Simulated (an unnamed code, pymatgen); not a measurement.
**Powder patterns of YAl3Au with pymatgen**

Wanted: positions, intensities and indices of the lines of YAl3Au. The structure is made up (other elements in a known structure type) and was relaxed with DFT (PBE) in that symmetry; it need not be stable.

Library: pymatgen 2026.9.24; kinematic powder neutron diffraction, constant wavelength, bound coherent scattering lengths of natural elements, Lorentz factor 1/(sin² θ cos θ), nuclear scattering alone.

## Run 1: neutrons of λ = 2.52 Å

run.py:

```python
from pymatgen.analysis.diffraction.neutron import NDCalculator
from pymatgen.core import Lattice, Structure

s = Structure.from_spacegroup(
    "I4mm", Lattice.tetragonal(4.19691, 11.19627),
    ["Au", "Y", "Al", "Al"],
    [[0.5, 0.5, 0.11797],
     [0.5, 0.5, 0.49002],
     [0, 0.5, 0.25024],
     [0, 0, 0.39804]], tol=1e-3)
print(s.composition.formula, "|", len(s), "sites | density %.3f g/cm^3" % s.density)
calc = NDCalculator(wavelength=2.52, debye_waller_factors={"Au": 0.82, "Y": 1.18, "Al": 1.53})
pat = calc.get_pattern(s, two_theta_range=(10, 110))
print("2theta      d       I   hkl x multiplicity")
for tt, d, i, hkls in zip(pat.x, pat.d_hkls, pat.y, pat.hkls):
    if i >= 1:
        print("%7.3f %7.4f %7.2f  " % (tt, d, i) + " ".join("(" + " ".join(map(str, h["hkl"])) + ")x%d" % h["multiplicity"] for h in hkls))
```

```console
$ python run.py
```

```text
Y2 Al6 Au2 | 10 sites | density 6.177 g/cm^3
2theta      d       I   hkl x multiplicity
 26.015  5.5981    6.91  (0 0 2)x2
 37.401  3.9299   10.82  (1 0 1)x8
 50.248  2.9677   33.57  (1 1 0)x4
 53.507  2.7991    2.15  (0 0 4)x2
 53.717  2.7889   82.56  (1 0 3)x8
 57.442  2.6220  100.00  (1 1 2)x8
 73.803  2.0985   80.82  (2 0 0)x4
 76.456  2.0362   23.53  (1 1 4)x8
 79.251  1.9756   67.17  (1 0 5)x8
 79.769  1.9649    4.27  (2 0 2)x8
 84.943  1.8660    4.35  (0 0 6)x2
 85.794  1.8511    5.90  (2 1 1)x16
 97.258  1.6790    3.29  (2 0 4)x8
 97.429  1.6768   71.88  (2 1 3)x16
105.806  1.5797   25.60  (1 1 6)x8
```

Run time: 1.6 s on 4 threads of Arm Neoverse V1, on a shared host, peak memory 0.16 GiB.

15 lines are printed; the strongest is 112 at 57.44° (d = 2.622 Å).

**Reading.** The cell of run 1 is tetragonal, I4mm. All indices obey h+k+l=2n, so the lattice is body-centred (I). The space group sets no further condition on zones or rows. Absences alone leave I4, I-4, I4/m, I422, I4mm, I-4m2, I-42m and I4/mmm; intensities must choose among them.

[Logs are printed without paths, hosts, clocks, repeated set-up lines and the standing remarks that a program may print on its own settings, such as how far it seeks lower states.]

[A formula made up here can match a known compound.]
